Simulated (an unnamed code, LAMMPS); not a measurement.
# Molecular dynamics of a frame of liquid ZrO2 from 3073 K, run at 600 K (126 atoms), part 3 of 3

Wanted: a short trajectory of a frame of liquid ZrO2 from 3073 K, run at 600 K (126 atoms) with its pair distributions.

unnamed code; Kohn-Sham DFT, PBE, PAW (set soft_2), plane waves.

The cell: 84 O and 42 Zr. The starting topology of bonds comes from the classical model. The cell was made at 3073 K but the dynamics is set to 600 K: the trajectory isn't one at 3073 K. The Brillouin zone is sampled at Γ only, in a cell whose shortest periodic width is 12 Å.

So far, density (g/cm³): step 5 (structure statistics late in the run) 4.56.

**6. Single point at the last frame**

The last frame is solved again with fuller output, to read the electronic structure of a thermally displaced geometry.

input.yaml

```yaml
crystal:
  lattice:
    - [12.35307, 0.0, 0.0]
    - [0.0, 12.35307, 0.0]
    - [0.0, 0.0, 12.35307]
  atoms:
    - { symbol: O, position: [0.77728, 0.5163, 0.43337] }
    - { symbol: O, position: [0.94737, 0.49574, 0.17186] }
    - { symbol: O, position: [0.15864, 0.33225, 0.81081] }
    - { symbol: O, position: [0.62424, 0.67454, 0.35468] }
    - { symbol: O, position: [0.11117, 0.18157, 0.44447] }
    - { symbol: O, position: [0.34124, 0.53537, 0.7069] }
    - { symbol: O, position: [0.19027, 0.43323, 0.53902] }
    - { symbol: O, position: [0.29742, 0.26253, 0.36785] }
    - { symbol: O, position: [0.63257, 0.48688, 0.58949] }
    - { symbol: O, position: [0.65007, 0.2854, 0.9419] }
    - { symbol: O, position: [0.67838, 0.17635, 0.72676] }
    - { symbol: O, position: [0.87217, 0.31026, 0.02511] }
    - { symbol: O, position: [0.31281, 0.90245, 0.09362] }
    - { symbol: O, position: [0.17888, 0.6251, 0.18862] }
    - { symbol: O, position: [0.64125, 0.35503, 0.38483] }
    - { symbol: O, position: [0.45584, 0.96156, 0.65549] }
    - { symbol: O, position: [0.37677, 0.94127, 0.88847] }
    - { symbol: O, position: [0.21671, 0.99432, 0.31533] }
    - { symbol: O, position: [0.9915, 0.7193, 0.53391] }
    - { symbol: O, position: [0.99463, 0.37255, 0.49429] }
    - { symbol: O, position: [0.48126, 0.30421, 0.78384] }
    - { symbol: O, position: [0.88965, 0.32118, 0.29172] }
    - { symbol: O, position: [0.57213, 0.86954, 0.27803] }
    - { symbol: O, position: [0.75622, 0.05529, 0.01133] }
    - { symbol: O, position: [0.2748, 0.24858, 0.62856] }
    - { symbol: O, position: [0.08753, 0.29037, 0.25693] }
    - { symbol: O, position: [0.59271, 0.82664, 0.93491] }
    - { symbol: O, position: [0.53945, 0.18191, 0.58902] }
    - { symbol: O, position: [0.97808, 0.63965, 0.9609] }
    - { symbol: O, position: [0.75464, 0.52344, 0.01309] }
    - { symbol: O, position: [0.88503, 0.55793, 0.6236] }
    - { symbol: O, position: [0.47784, 0.69715, 0.79979] }
    [... 88 atom lines left out ...]
    - { symbol: Zr, position: [0.99514, 0.27847, 0.86154] }
    - { symbol: Zr, position: [0.04687, 0.53795, 0.87313] }
    - { symbol: Zr, position: [0.34435, 0.53281, 0.22079] }
    - { symbol: Zr, position: [0.57782, 0.0477, 0.28154] }
    - { symbol: Zr, position: [0.60031, 0.04228, 0.6193] }
    - { symbol: Zr, position: [0.27616, 0.75355, 0.08949] }
kpoints:
  mp_grid: { grid: [1, 1, 1] }
hamiltonian:
  xc: pbe
scf:
  occupations: { method: fermi_dirac, width: 0.265 }
output:
  forces: true
  stress: true
  populations: intrinsic
  dos:
    method: { smearing: { sigma: 0.1 } }
    de: 0.1
    projected: { site_lists: { O: [O], Zr: [Zr] } }
  eigenvalues: true
  write_density: true
  write_potential: true
  volumetric_format: npy
  elf: true
```

Run with:

```
dft run input.yaml --threads 6 --pin off --max-ram 76800MiB --backend cuda --events-out ev --progress --plain --runs-dir out
```

Numbers of over 12 decimals in the logs are rounded to 6 here.

What it wrote:

```text
[...]
GPU FFT provider: cuFFT
GPU libraries: cuBLAS 13.8.2, cuFFT 12.4.0, cuSOLVER 12.3.4
Crystal: 126 atoms, lattice volume = 1885.058 Å³
Basis set: ecut = 420 eV, 37073 PW (Γ), exchange–correlation on 180×180×180 points (8 copies of the dense FFT grid, shifted against one another)
Bands: 673, of which v1, the nominal top of the filled ones, is band 504 counted from 1 (503 counted from 0)
Symmetry: 1 space group operations
[...]
k-points: 1
[...]
GPU buffer pool allocated for 729000 grid points (all kernels)
[...]
SCF iter   1: F=—  HF=-223571.402888 eV  |F-HF|=—  |Δ(HF+E_count)|=         —  Δρ=4.17e-3  dr2=3.12e-1  ethr=1.77e-3  ⟨swp⟩=5.0  Hψ=2566  notcnv=0
[...]
SCF iter  11: F=-223571.395926 eV  HF=-223571.395926 eV  |F-HF|=1.67e-8  |Δ(HF+E_count)|=   3.22e-8  Δρ=9.83e-7  dr2=2.07e-8  ethr=9.92e-12  ⟨swp⟩=11.0  Hψ=4108  notcnv=0
SCF 1 converged in 11 iterations: F = -223571.395926 eV  dr2 = 2.07e-8
[...]
SCF converged after 11 iterations
Free energy (F): -223571.395926 eV
[...]
Internal energy: -223571.125198 eV  (E = F + TS)
E sigma→0 (E₀):  -223571.260562 eV
Entropy (-TS):   -0.270728 eV (-2.149 meV/atom)
Fermi energy:    8.767852 eV
[...]
--- Forces (eV/Å), atoms counted from 1 ---
  atom   1  O      0.83675218    -0.66036882    -0.71993060
  atom   2  O      0.40110677     0.41597610     0.19016302
  atom   3  O      0.56285103     0.49357952     0.44114074
  atom   4  O      0.75722603     0.00618651    -0.47819921
  atom   5  O     -0.71317405     0.34263724    -0.72872292
  atom   6  O      0.27864970    -1.06837444    -0.09166535
  atom   7  O     -0.87420744    -0.99725237     1.22303003
  atom   8  O     -1.15123999    -0.02344192    -0.70706736
  atom   9  O     -1.18221175    -1.15166083     0.23305160
  atom  10  O      0.29991960    -0.98058763    -0.27560241
  atom  11  O      0.14211393    -0.37186778     0.12821383
  atom  12  O     -0.53050761    -0.53329257     0.12080795
  atom  13  O      0.88420333     0.52893568     0.53184067
  atom  14  O      1.86443360     0.27476465    -0.87798369
[...]
atom 125  Zr    -0.79874425    -0.16995334     1.45976493
  atom 126  Zr     0.20353934    -1.98633574    -1.79622201
  max |Σ_I F_I| component: 5.09e-5 eV/Å
--- Stress (GPa, compression-positive) ---
       -1.193755       0.110729       0.497113
        0.110729      -1.811278       0.306177
        0.497113       0.306177      -2.752546
  P = ⅓ Tr σ = -1.9192 GPa (-19.192 kbar)
--- Band table (eV) ---
[...]
--- intrinsic populations: 126 sites ---
  site symbol       q [e]
     0      O      6.7346
     1      O      6.7144
     2      O      6.8557
[...]
125     Zr     10.5511
  spilling = 0.000000 (of n_electrons = 1008.000000)
```

Run time: 4.6 s. Hardware: 1 × NVIDIA H100 80GB HBM3 with 6 threads of AMD EPYC 7R13 (Zen 3), shared host; peak memory 1.3 GiB.

That memory is the host's; the program planned up to 5.9 GiB on the GPU.

Numbers from this run:

```yaml
free_energy: -223571.3959 eV
free_energy_per_atom: -1774.3762 eV/atom
scf_cycles: 11
pressure: -1.919 GPa
r_m_s_force_component: 0.9623 eV/Å
longest_force: 6.401 eV/Å
fermi_energy: 8.768 eV
spacing_of_highest_filled_and_lowest_empty_level: 2.44 eV
```

Neighbours are counted within 2.93 Å (O-Zr), the cutoffs taken from the dynamics.

Length of the force by element and coordination:

| element | coordination | atoms | mean length of the force (eV/Å) | spread | least | most |
| --- | --- | --- | --- | --- | --- | --- |
| O | all | 84 | 1.20 | 0.617 | 0.111 | 3.22 |
| O | 2 | 15 | 1.33 | 0.614 | 0.452 | 2.57 |
| O | 3 | 59 | 1.22 | 0.619 | 0.152 | 3.22 |
| O | 4 | 10 | 0.920 | 0.518 | 0.111 | 2.01 |
| Zr | all | 42 | 1.90 | 1.03 | 0.568 | 6.40 |
| Zr | 4 | 2 | 4.59 | 1.81 | 2.77 | 6.40 |
| Zr | 5 | 10 | 1.75 | 0.675 | 0.753 | 2.75 |
| Zr | 6 | 21 | 1.82 | 0.753 | 0.568 | 3.04 |
| Zr | 7 | 9 | 1.67 | 0.819 | 0.603 | 2.92 |

Intrinsic-atomic-orbital charges by element and coordination:

| element | coordination | atoms | mean charge (e) | spread | least | most |
| --- | --- | --- | --- | --- | --- | --- |
| O | all | 84 | -0.718 | 0.0465 | -0.856 | -0.547 |
| O | 2 | 15 | -0.682 | 0.0492 | -0.760 | -0.547 |
| O | 3 | 59 | -0.722 | 0.0431 | -0.856 | -0.620 |
| O | 4 | 10 | -0.749 | 0.0233 | -0.806 | -0.709 |
| Zr | all | 42 | 1.44 | 0.0388 | 1.35 | 1.52 |
| Zr | 4 | 2 | 1.42 | 0.024 | 1.39 | 1.44 |
| Zr | 5 | 10 | 1.41 | 0.0329 | 1.37 | 1.47 |
| Zr | 6 | 21 | 1.44 | 0.0408 | 1.35 | 1.52 |
| Zr | 7 | 9 | 1.45 | 0.0314 | 1.40 | 1.49 |

Density of states as counts of states in windows of 1 eV (from the Fermi level), total and the larger projections:

| from (eV) | to (eV) | total | O p | Zr d |
| --- | --- | --- | --- | --- |
| -14 | -8 | 0.0 | 0.0 | 0.0 |
| -8 | -7 | 0.1 | 0.0 | 0.0 |
| -7 | -6 | 37.3 | 25.6 | 9.7 |
| -6 | -5 | 106.6 | 75.9 | 26.0 |
| -5 | -4 | 113.7 | 88.0 | 20.5 |
| -4 | -3 | 118.8 | 101.1 | 13.0 |
| -3 | -2 | 104.2 | 94.1 | 6.9 |
| -2 | -1 | 23.5 | 21.9 | 1.1 |
| -1 | 1 | 0.0 | 0.0 | 0.0 |
| 1 | 2 | 26.7 | 3.1 | 21.4 |
| 2 | 3 | 83.6 | 9.6 | 67.4 |
| 3 | 4 | 100.6 | 14.6 | 75.7 |
| 4 | 5 | 89.2 | 15.9 | 59.3 |

Between -26 and -14 eV lie 168 more states.

The stored curve holds about 672 of the 1008 electrons; the rest, give or take the few that broadening carries across the Fermi level, lie in deeper levels below its range.

The levels nearest the highest filled one (over half full), pooled over k-points and spins:

| level less the highest filled one (eV) | occupation |
| --- | --- |
| -0.493 | 2.00 |
| -0.466 | 2.00 |
| -0.372 | 2.00 |
| -0.207 | 1.99 |
| -0.154 | 1.99 |
| 0 | 1.98 |
| 2.44 | 0.022 |
| 2.65 | 0.01 |
| 2.71 | 0.008 |
| 2.82 | 0.005 |
| 2.90 | 0.004 |
| 2.99 | 0.003 |

ELF in the ac plane at fractional y = 0.173, with atoms of O and Zr within 0.2 Å of it. It is the smooth field of the valence electrons, not physical close to the nuclei.

Ten even steps from '0' (0.00) to '9' (0.82), each cell a mean:
```
99897300158984137998411110000000027
78885100168984126886215752001221003
12221000035652002442137873037887300
00000000001110000000014431179999610
00000000000000000000013553149998410
65310000000000000000269999413553125
98610000011100000000279669624651269
98425641145420001354127997378797379
85378885267630015899731342288588248
31496387245310027976982000047884113
00157884011111114999983000001221100
13565420001125531477631000025888520
27988983001125531000000000269879840
15987982011111124652000000279879722
84589840123210389998300000147885479
78223200122321597598401110002322873
98200000025762389995125764100002897
31000000014762024531379998410000244
42000013432110000002698699610013677
73000158998410111001589999510025899
41000279999720010000146764100003677
11111148998410000000000000000000111
56531013431100002332100000100000002
99985100013442125886300000110000026
```
Columns run along a (12.4 Å), rows up along c (12.4 Å). Atoms in or near the plane, at fractional coordinates: O at (0.11, 0.44), O at (0.68, 0.73), O at (0.54, 0.59), O at (0.49, 0.35), O at (0.86, 0.45), O at (0.66, 0.22), Zr at (0.98, 0.34), Zr at (0.83, 0.65), Zr at (0.14, 0.60).

Valence density in the ac plane at fractional y = 0.173, with atoms of O and Zr within 0.2 Å of it. It is the smooth field of the valence electrons, not physical close to the nuclei.

Ten steps, logarithmic in the rise over the least value, from '0' (0.0 e/Å³) to '9' (6.6 e/Å³), each cell a mean:
```
68874200134553235665323332110000013
45542100124443224554346653111111112
22210000012221112232346764224443211
11000000000000000111135543246775321
11000000000000000000123443236765321
32110000000000000000136886434443223
65321111110000000001247998545653345
65445653222100001223335776578886456
44478886443210012577643333478887434
22478887433211124799852111256764212
01367775222223334688742100123332100
12456542112345543344321000123554310
24689742112345543211000000136898521
34799852112233334432000000136898543
75566531123332357874200000023565678
87432211234543479985311100001224788
86311000146664357864323331000013688
53211000135653223332357874200002356
42110012233321111112369985210012455
42111124664311111001257864200012455
32111236776311000000123321000001344
22333235664310000000000000000000112
35543222332211111221100000000000012
68864211123332223443211111110000013
```
Columns run along a (12.4 Å), rows up along c (12.4 Å). Atoms in or near the plane, at fractional coordinates: O at (0.11, 0.44), O at (0.68, 0.73), O at (0.54, 0.59), O at (0.49, 0.35), O at (0.86, 0.45), O at (0.66, 0.22), Zr at (0.98, 0.34), Zr at (0.83, 0.65), Zr at (0.14, 0.60).

Mean intrinsic-atomic-orbital charges: O -0.72, Zr +1.44 e. The largest share in the top eV of filled states is O p (93 % of the projected weight), and in the lowest eV of empty states Zr d (83 % of the projected weight).

Local excerpt of 11 atoms (numbers count through the whole input) about O70, picked at random; x, y, z are measured from there.

| atom | x | y | z | distance (Å) | bonds | intrinsic-atomic-orbital charge (e) | Fx | Fy | Fz (eV/Å) |
| --- | --- | --- | --- | --- | --- | --- | --- | --- | --- |
| O70 | 0.00 | 0.00 | 0.00 | 0.00 | 3 | -0.72 | 0.22 | 0.76 | 0.54 |
| Zr96 | 1.38 | 1.44 | 0.50 | 2.06 | 5 | 1.38 | 0.22 | -0.63 | -0.35 |
| Zr117 | 0.01 | -1.87 | -1.01 | 2.12 | 5 | 1.41 | -1.52 | -0.41 | -0.22 |
| Zr92 | -1.74 | 0.51 | 1.17 | 2.16 | 5 | 1.42 | 0.46 | -0.90 | -0.73 |
| O36 | -1.58 | -1.41 | 1.51 | 2.60 | 2 | -0.73 | -0.61 | -0.66 | 0.40 |
| O56 | -0.30 | 1.86 | 1.90 | 2.67 | 4 | -0.74 | 0.31 | 0.24 | -0.98 |
| O59 | 2.48 | 0.60 | -0.92 | 2.71 | 3 | -0.65 | 0.72 | 1.40 | -0.07 |
| O39 | 1.86 | -1.98 | -0.28 | 2.73 | 3 | -0.72 | 0.67 | -0.16 | 0.60 |
| O38 | -1.93 | -1.49 | -1.26 | 2.75 | 2 | -0.69 | -0.66 | -1.70 | 0.29 |
| O81 | 0.79 | 2.89 | -0.59 | 3.06 | 3 | -0.63 | 0.84 | -0.83 | 1.67 |
| O24 | -2.84 | 1.12 | -0.28 | 3.07 | 2 | -0.64 | -1.07 | 0.34 | -0.83 |

The column of bonds counts only the pairs O-Zr within 2.93 Å; other neighbours, such as metal atoms beside each other in a compound, aren't counted, and periodic images can show an atom twice.

**7. Results**

```json
{"mean temperature, second half": "606 K", "temperature swing, second half": "56.12 K", "slope of the conserved energy against time, by least squares": "-0.1095 meV/atom/ps", "free energy per atom": "-1774.3762 eV/atom", "pressure": "-1.919 GPa", "r.m.s. force component": "0.9623 eV/Å", "gap (highest filled to lowest empty level)": "2.44 eV", "wall time of the 3 DFT runs": "13 min"}
```

Over the second half of 1050 fs the temperature averages 606 K, rising from about 551 to 664 K (means over the first and last quarter of that half). The conserved energy stays within 0.25 meV/atom, peak to peak. The count of bonds goes from 257 in the first frame to 247 in the last, by one set of cutoffs: 30 pairs passed out of them and 20 came within. The run spans 1.05 ps, too short for its means to be equilibrium values. Counting bonds as in the table, 70 % of O atoms have 3 and 50 % of Zr atoms have 6 bonded neighbours. The highest filled and lowest empty levels differ by 2.44 eV (at Γ alone); a semilocal functional tends to put such gaps too low. In a disordered cell it changes from sample to sample and from frame to frame.

Caveats: The network of bonds at the start is that of the classical potential that made the cell; in DFT 30 of its 257 bonded pairs passed out of the cutoffs and 20 came within them. The pressure of -1.9 GPa is that of one thermal frame at a volume set beforehand, without the kinetic term.

[Logs are printed without paths, hosts, clocks, repeated set-up lines and the standing remarks that a program may print on its own settings, such as how far it seeks lower states.]

[Hosts, paths, dates, database ids (printed as entryN), source tags and the programs' standing remarks are cut or masked in the printed files.]
